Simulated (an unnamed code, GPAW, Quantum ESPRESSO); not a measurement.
# Na3AsBr6: valence-band photoemission, part 7 of 9

What would valence photoemission of Na3AsBr6 look like, and what sets its shape?

unnamed code, Quantum ESPRESSO 7.5 and GPAW 26.7.0; DFT, PBE, plane-wave PAW, default files, scalar-relativistic (the session's first sound run).

So far. Step 4 (With LDA): At this level the gap is 2.38 eV on the path. Step 5 (The same cell in Quantum ESPRESSO): At this level the gap is 2.48 eV on the k-mesh of the self-consistent run, which can miss the band edges.

**8. Quantum ESPRESSO: bands**

Level of this step: DFT, PBE, plane waves, ultrasoft GBRV pseudopotentials, scalar-relativistic (Quantum ESPRESSO).

The bands are solved at chosen points on the fixed potential.

The input, bands.in:

```
&control
  calculation = 'bands'
  prefix = 'pes'
  outdir = './tmp'
  pseudo_dir = './pp'
  verbosity = 'high'
/
&system
  ibrav = 0
  nat = 10
  ntyp = 3
  ecutwfc = 40.0
  ecutrho = 200.0
  occupations = 'smearing'
  nbnd = 61
  smearing = 'fd'
  degauss = 0.00147
/
&electrons
  conv_thr = 1e-08
  mixing_beta = 0.5
  electron_maxstep = 120
  diago_full_acc = .true.
/
ATOMIC_SPECIES
Br 79.9040 br_pbe_v1.4.uspp.F.UPF
As 74.9216 as_pbe_v1.uspp.F.UPF
Na 22.9898 na_pbe_v1.5.uspp.F.UPF
CELL_PARAMETERS angstrom
 0.000000000 5.507640000 5.507640000
 5.507640000 0.000000000 5.507640000
 5.507640000 5.507640000 0.000000000
ATOMIC_POSITIONS crystal
Br 0.759626000 0.759626000 0.240374000
Br 0.759626000 0.240374000 0.759626000
Br 0.240374000 0.759626000 0.240374000
Br 0.240374000 0.759626000 0.759626000
Br 0.240374000 0.240374000 0.759626000
Br 0.759626000 0.240374000 0.240374000
As 0.000000000 0.000000000 0.000000000
Na 0.500000000 0.500000000 0.500000000
Na 0.250000000 0.250000000 0.250000000
Na 0.750000000 0.750000000 0.750000000
K_POINTS crystal
92
 0.00000000 0.00000000 0.00000000 1
 0.03333333 0.00000000 0.03333333 1
 0.06666667 0.00000000 0.06666667 1
 0.10000000 0.00000000 0.10000000 1
 0.13333333 0.00000000 0.13333333 1
 0.16666667 0.00000000 0.16666667 1
 ! [... 84 more points ...]
 0.50000000 0.01666667 0.51666667 1
 0.50000000 0.00000000 0.50000000 1
```

Run with:

```bash
$ OMP_NUM_THREADS=1 mpirun -n 4 pw.x -nk 4 -in bands.in > bands.out
```

The program printed:

```text
[banner, memory and clock lines left out]
Program PWSCF v.7.5 starts

          URL

     Atomic positions and unit cell read from directory:
     ./tmp/pes.save/

     Message from routine setup:
     using ibrav=0 with symmetry is DISCOURAGED, use correct ibrav instead

     G-vector sticks info

     bravais-lattice index     =            0
     lattice parameter (alat)  =      14.7190  a.u.
     unit-cell volume          =    2254.8790 (a.u.)^3
     number of atoms/cell      =           10
     number of atomic types    =            3
     number of electrons       =        74.00
     number of Kohn-Sham states=           61
     kinetic-energy cutoff     =      40.0000  Ry
     charge density cutoff     =     200.0000  Ry
     Exchange-correlation=  SLA  PW   PBX  PBC
                           (   1   4   3   4   0   0   0)

     celldm(1)=  14.719037  celldm(2)=   0.000000  celldm(3)=   0.000000
     celldm(4)=   0.000000  celldm(5)=   0.000000  celldm(6)=   0.000000

     crystal axes: (cart. coord. in units of alat)
               a(1) = (   0.000000   0.707107   0.707107 )
               a(2) = (   0.707107   0.000000   0.707107 )
               a(3) = (   0.707107   0.707107   0.000000 )

     reciprocal axes: (cart. coord. in units 2 pi/alat)
               b(1) = ( -0.707107  0.707107  0.707107 )
               b(2) = (  0.707107 -0.707107  0.707107 )
               b(3) = (  0.707107  0.707107 -0.707107 )

     PseudoPot. # 1 for Br read from file:
     ./pp/br_pbe_v1.4.uspp.F.UPF
     Pseudo is Ultrasoft + core correction, Zval =  7.0
     Generated by new atomic code, or converted to UPF format
     Using radial grid of  879 points,  6 beta functions with:
                l(1) =   0
                l(2) =   0
                l(3) =   1
                l(4) =   1
                l(5) =   2
                l(6) =   2
     Q(r) pseudized with  8 coefficients,  rinner =    1.100   1.100   1.100
                                                       1.100   1.100

     PseudoPot. # 2 for As read from file:
     ./pp/as_pbe_v1.uspp.F.UPF
     Pseudo is Ultrasoft + core correction, Zval =  5.0
     Generated by new atomic code, or converted to UPF format
     Using radial grid of  875 points,  6 beta functions with:
                l(1) =   0
                l(2) =   0
                l(3) =   1
                l(4) =   1
                l(5) =   2
                l(6) =   2
     Q(r) pseudized with  8 coefficients,  rinner =    1.300   1.300   1.300
                                                       1.300   1.300

     PseudoPot. # 3 for Na read from file:
     ./pp/na_pbe_v1.5.uspp.F.UPF
     Pseudo is Ultrasoft, Zval =  9.0
     Generated by new atomic code, or converted to UPF format
     Using radial grid of  819 points,  5 beta functions with:
                l(1) =   0
                l(2) =   0
                l(3) =   1
                l(4) =   1
                l(5) =   2
     Q(r) pseudized with  8 coefficients,  rinner =    1.250   1.250   1.250
                                                       1.250   1.250

     atomic species   valence    mass     pseudopotential
     Br                7.00    79.90400     Br( 1.00)
     As                5.00    74.92160     As( 1.00)
     Na                9.00    22.98980     Na( 1.00)

     48 Sym. Ops., with inversion, found

                                    s                        frac. trans.

      isym =  1     identity

 cryst.   s( 1) = (     1          0          0      )
                  (     0          1          0      )
                  (     0          0          1      )

 cart.    s( 1) = (  1.0000000 -0.0000000  0.0000000 )
                  ( -0.0000000  1.0000000  0.0000000 )
                  ( -0.0000000  0.0000000  1.0000000 )

      isym =  2     180 deg rotation - cart. axis [0,0,1]

 cryst.   s( 2) = (     0          1         -1      )
                  (     1          0         -1      )
                  (     0          0         -1      )

 cart.    s( 2) = ( -1.0000000  0.0000000  0.0000000 )
                  (  0.0000000 -1.0000000  0.0000000 )
                  (  0.0000000 -0.0000000  1.0000000 )

      isym =  3     180 deg rotation - cart. axis [0,1,0]

 cryst.   s( 3) = (     0         -1          1      )
                  (     0         -1          0      )
                  (     1         -1          0      )

 cart.    s( 3) = ( -1.0000000 -0.0000000 -0.0000000 )
                  (  0.0000000  1.0000000 -0.0000000 )
                  (  0.0000000  0.0000000 -1.0000000 )

      isym =  4     180 deg rotation - cart. axis [1,0,0]

 cryst.   s( 4) = (    -1          0          0      )
                  (    -1          0          1      )
                  (    -1          1          0      )

 cart.    s( 4) = (  1.0000000  0.0000000 -0.0000000 )
                  ( -0.0000000 -1.0000000 -0.0000000 )
                  ( -0.0000000 -0.0000000 -1.0000000 )

      isym =  5     180 deg rotation - cart. axis [1,1,0]

 cryst.   s( 5) = (    -1          0          1      )
[...]
cart.    s( 5) = ( -0.0000000  1.0000000 -0.0000000 )
[...]
isym =  6     180 deg rotation - cart. axis [1,-1,0]

 cryst.   s( 6) = (     0         -1          0      )
[...]
cart.    s( 6) = (  0.0000000 -1.0000000 -0.0000000 )
[...]
isym =  7      90 deg rotation - cart. axis [0,0,-1]

 cryst.   s( 7) = (     0          1          0      )
[...]
cart.    s( 7) = (  0.0000000  1.0000000  0.0000000 )
[...]
isym =  8      90 deg rotation - cart. axis [0,0,1]

 cryst.   s( 8) = (     1          0         -1      )
[...]
cart.    s( 8) = ( -0.0000000 -1.0000000  0.0000000 )
[...]
isym =  9     180 deg rotation - cart. axis [1,0,1]

 cryst.   s( 9) = (    -1          1          0      )
[...]
cart.    s( 9) = (  0.0000000  0.0000000  1.0000000 )
[...]
isym = 10     180 deg rotation - cart. axis [-1,0,1]

 cryst.   s(10) = (     0          0         -1      )
[...]
cart.    s(10) = ( -0.0000000  0.0000000 -1.0000000 )
[...]
isym = 11      90 deg rotation - cart. axis [0,1,0]

 cryst.   s(11) = (     0          0          1      )
[...]
cart.    s(11) = ( -0.0000000 -0.0000000  1.0000000 )
[...]
isym = 12      90 deg rotation - cart. axis [0,-1,0]

 cryst.   s(12) = (     1         -1          0      )
[...]
cart.    s(12) = (  0.0000000 -0.0000000 -1.0000000 )
[...]
Dense  grid:   107779 G-vectors     FFT dimensions: (  72,  72,  72)

     Smooth grid:    77233 G-vectors     FFT dimensions: (  60,  60,  60)

     The potential is recalculated from file :
     ./tmp/pes.save/charge-density

     Starting wfcs are   43 randomized atomic wfcs +   18 random wfcs

     Band Structure Calculation
     Davidson diagonalization with overlap

     Computing kpt #:     1  of    23 on this pool

     Computing kpt #:     2  of    23 on this pool

     Computing kpt #:     3  of    23 on this pool

     Computing kpt #:     4  of    23 on this pool

     Computing kpt #:     5  of    23 on this pool

     Computing kpt #:     6  of    23 on this pool

     Computing kpt #:     7  of    23 on this pool

     Computing kpt #:     8  of    23 on this pool

     Computing kpt #:     9  of    23 on this pool

     Computing kpt #:    10  of    23 on this pool

     Computing kpt #:    11  of    23 on this pool

     Computing kpt #:    12  of    23 on this pool

     Computing kpt #:    13  of    23 on this pool

     Computing kpt #:    14  of    23 on this pool

     Computing kpt #:    15  of    23 on this pool
     c_bands:  1 eigenvalues not converged

     Computing kpt #:    16  of    23 on this pool

     Computing kpt #:    17  of    23 on this pool
     c_bands:  1 eigenvalues not converged

     Computing kpt #:    18  of    23 on this pool
     c_bands:  1 eigenvalues not converged

     Computing kpt #:    19  of    23 on this pool
     c_bands:  1 eigenvalues not converged

     Computing kpt #:    20  of    23 on this pool
     c_bands:  1 eigenvalues not converged

     Computing kpt #:    21  of    23 on this pool
     c_bands:  1 eigenvalues not converged

     Computing kpt #:    22  of    23 on this pool
     c_bands:  1 eigenvalues not converged

     Computing kpt #:    23  of    23 on this pool
     c_bands:  1 eigenvalues not converged

     ethr =  1.35E-11,  avg # of iterations = 87.2

     End of band structure calculation

          k = 0.0000 0.0000 0.0000 (  9577 PWs)   bands (ev):

   -50.7773 -50.7773 -49.2866 -22.6751 -22.6751 -22.6751 -22.6750 -22.6750
   -22.6750 -21.2157 -21.2157 -21.2157 -12.9950 -12.1736 -12.1736 -12.1736
   -11.9424 -11.9424  -8.4744  -2.5955  -2.5955  -2.5955  -1.0332  -1.0332
    -1.0332  -0.0782  -0.0183  -0.0183   0.3075   0.3075   0.3075   0.3631
     0.3631   0.3631   0.9752   0.9752   0.9752   4.1641   4.1851   4.1851
     4.1851   4.9380   8.1130   8.1130   8.1811   8.1811   8.1811   9.1111
     9.2603   9.2603   9.2603   9.4266   9.4266   9.4266  10.0484  10.0484
    10.0484  11.7066  11.7066  11.7066  12.4101

          k = 0.0000 0.0471-0.0000 (  9625 PWs)   bands (ev):

   -50.7773 -50.7773 -49.2866 -22.6751 -22.6751 -22.6751 -22.6750 -22.6750
   -22.6750 -21.2157 -21.2157 -21.2157 -12.9941 -12.1742 -12.1737 -12.1737
   -11.9435 -11.9423  -8.4729  -2.5953  -2.5943  -2.5943  -1.0341  -1.0288
    -1.0288  -0.0817  -0.0319  -0.0184   0.3055   0.3055   0.3057   0.3614
     0.3614   0.3734   0.9688   0.9688   0.9751   4.1654   4.1889   4.1889
     4.1999   4.9460   8.1062   8.1256   8.1837   8.1837   8.1842   9.1033
     9.1739   9.1739   9.2757   9.4159   9.5183   9.5183  10.0446  10.0446
    10.0457  11.6933  11.6933  11.7145  12.3807

          k = 0.0000 0.0943-0.0000 (  9625 PWs)   bands (ev):

   -50.7773 -50.7773 -49.2866 -22.6751 -22.6751 -22.6751 -22.6750 -22.6750
   -22.6750 -21.2157 -21.2157 -21.2157 -12.9911 -12.1759 -12.1739 -12.1739
[...]
10.0395  11.6553  11.6553  11.7381  12.2980

          k =-0.0000 0.1414 0.0000 (  9621 PWs)   bands (ev):

[...]
10.0350  11.5972  11.5972  11.7774  12.1751

          k =-0.0000 0.1886 0.0000 (  9625 PWs)   bands (ev):

[...]
10.0421  11.5245  11.5245  11.8321  12.0259

          k = 0.0000 0.2357-0.0000 (  9637 PWs)   bands (ev):

[...]
10.1489  11.4423  11.4423  11.8617  11.9020

          k =-0.0000 0.2828 0.0000 (  9613 PWs)   bands (ev):

[...]
10.2883  11.3546  11.3546  11.6912  11.8912

          k =-0.0000 0.3300 0.0000 (  9613 PWs)   bands (ev):

[...]
10.4293  11.2646  11.2646  11.5214  11.7534

          k = 0.0000 0.3771-0.0000 (  9609 PWs)   bands (ev):

[...]
10.5685  11.1746  11.1746  11.3575  11.6341

          k = 0.0000 0.4243-0.0000 (  9601 PWs)   bands (ev):

[...]
10.7063  11.0864  11.0864  11.2042  11.5176

          k = 0.0000 0.4714-0.0000 (  9605 PWs)   bands (ev):

[...]
10.8411  11.0037  11.0037  11.0654  11.3911

          k =-0.0000 0.5185 0.0000 (  9613 PWs)   bands (ev):

[...]
10.8954  10.9445  11.0060  11.0060  11.2504

          k =-0.0000 0.5657 0.0000 (  9617 PWs)   bands (ev):

[...]
10.8212  10.8453  11.1097  11.1418  11.1418

          k =-0.0000 0.6128 0.0000 (  9633 PWs)   bands (ev):

[...]
10.7711  10.8295  11.1033  11.2847  11.2847

          k = 0.0000 0.6600-0.0000 (  9625 PWs)   bands (ev):

[...]
10.6840  10.7251  11.2997  11.3975  11.4136

          k = 0.0000 0.7071 0.0000 (  9640 PWs)   bands (ev):

[...]
10.6062  10.7095  11.3886  11.4761  11.4761

          k = 0.0118 0.7071 0.0118 (  9640 PWs)   bands (ev):

[...]
10.6170  10.7108  11.3568  11.4740  11.5037

          k = 0.0236 0.7071 0.0236 (  9632 PWs)   bands (ev):

[...]
10.6431  10.7151  11.3027  11.4677  11.5341

          k = 0.0354 0.7071 0.0354 (  9638 PWs)   bands (ev):

[...]
10.6728  10.7257  11.2472  11.4577  11.5477

          k = 0.0471 0.7071 0.0471 (  9636 PWs)   bands (ev):

[...]
10.6932  10.7508  11.1938  11.4443  11.5613

          k = 0.0589 0.7071 0.0589 (  9648 PWs)   bands (ev):

[...]
10.7133  10.7893  11.1440  11.4282  11.5743

          k = 0.0707 0.7071 0.0707 (  9644 PWs)   bands (ev):

[...]
10.7523  10.8336  11.0991  11.4100  11.5893

          k = 0.0825 0.7071 0.0825 (  9628 PWs)   bands (ev):

[...]
10.7917  10.8804  11.0606  11.3905  11.6063

          k = 0.0943 0.7071 0.0943 (  9640 PWs)   bands (ev):

[...]
10.8276  10.9285  11.0320  11.3701  11.6251

          k = 0.1061 0.7071 0.1061 (  9640 PWs)   bands (ev):

[...]
-22.6750 -21.2157 -21.2157 -21.2157 -12.8983 -12.2071 -12.1846 -12.1717
   -12.0618 -11.9469  -8.3457  -2.5275  -2.4365  -2.3751  -1.0692  -1.0078
    -0.5805  -0.3653  -0.2780  -0.1458  -0.1248   0.0644   0.0690   0.2330
     0.2729   0.3541   0.3885   0.9135   1.0732   4.3999   4.5890   4.6566
     5.8786   5.9522   6.6019   7.6988   7.8502   7.9571   8.3785   8.6827
     8.7009   8.8308   9.7830  10.0726  10.2641  10.4274  10.4638  10.7105
    10.8523  10.9774  11.0207  11.3494  11.6458

          k = 0.1179 0.7071 0.1179 (  9630 PWs)   bands (ev):

   -50.7773 -50.7773 -49.2866 -22.6751 -22.6751 -22.6751 -22.6750 -22.6750
   -22.6750 -21.2157 -21.2157 -21.2157 -12.8982 -12.2118 -12.1845 -12.1701
[... further rows ...]
```

This step gave:

- gap on the path: 2.479 eV
- least direct gap on the path: 2.697 eV

The electronic bands at the labelled points (eV, zero at the valence-band maximum; v1 is the highest filled band, c1 the lowest empty one):

| point | v4 | v3 | v2 | v1 | c1 | c2 | c3 | c4 |
| --- | --- | --- | --- | --- | --- | --- | --- | --- |
| Γ | -0.72 | -0.11 | -0.11 | -0.11 | 3.08 | 3.10 | 3.10 | 3.10 |
| 0.47 of the way | -0.39 | -0.39 | -0.39 | -0.11 | 3.25 | 3.25 | 3.28 | 3.62 |
| X | -0.72 | -0.72 | -0.12 | -0.02 | 3.42 | 3.42 | 3.58 | 4.79 |
| 0.47 of the way | -0.77 | -0.71 | -0.15 | -0.01 | 3.35 | 3.47 | 3.58 | 4.79 |
| U | -0.66 | -0.61 | -0.25 | -0.02 | 3.17 | 3.55 | 3.62 | 4.77 |
| jump to K | -0.66 | -0.61 | -0.25 | -0.02 | 3.17 | 3.55 | 3.62 | 4.77 |
| 0.53 of the way | -0.39 | -0.33 | -0.33 | -0.22 | 2.91 | 3.28 | 3.59 | 3.67 |
| Γ | -0.72 | -0.11 | -0.11 | -0.11 | 3.08 | 3.10 | 3.10 | 3.10 |
| 0.53 of the way | -0.47 | -0.28 | -0.28 | -0.22 | 2.76 | 3.47 | 3.47 | 3.60 |
| L | -0.42 | -0.42 | -0.38 | -0.22 | 2.48 | 3.76 | 3.76 | 4.30 |
| 0.53 of the way | -0.67 | -0.40 | -0.39 | -0.08 | 2.88 | 3.62 | 3.70 | 4.55 |
| W | -0.86 | -0.40 | -0.40 | 0.00 | 3.33 | 3.52 | 3.52 | 4.83 |
| 0.47 of the way | -0.77 | -0.65 | -0.21 | -0.01 | 3.37 | 3.45 | 3.56 | 4.80 |
| X | -0.72 | -0.72 | -0.12 | -0.02 | 3.42 | 3.42 | 3.58 | 4.79 |

The path shows an indirect gap of 2.48 eV (valence top at W, conduction bottom at L). The least direct gap is 2.70 eV.

(Continued in part 8 of 9.)

[Logs are printed without paths, hosts, clocks, repeated set-up lines and the standing remarks that a program may print on its own settings, such as how far it seeks lower states.]

[Hosts, paths, dates, database ids (printed as entryN), source tags and the programs' standing remarks are cut or masked in the printed files.]

[Maps of the electrostatic potential energy from the unnamed code leave out the sawtooth potential of an applied field or a dipole correction, so their vacuum need not be flat; work functions include it.]

[Peak lists hold at most the 14 tallest peaks of each spectrum; further lines can be left out.]
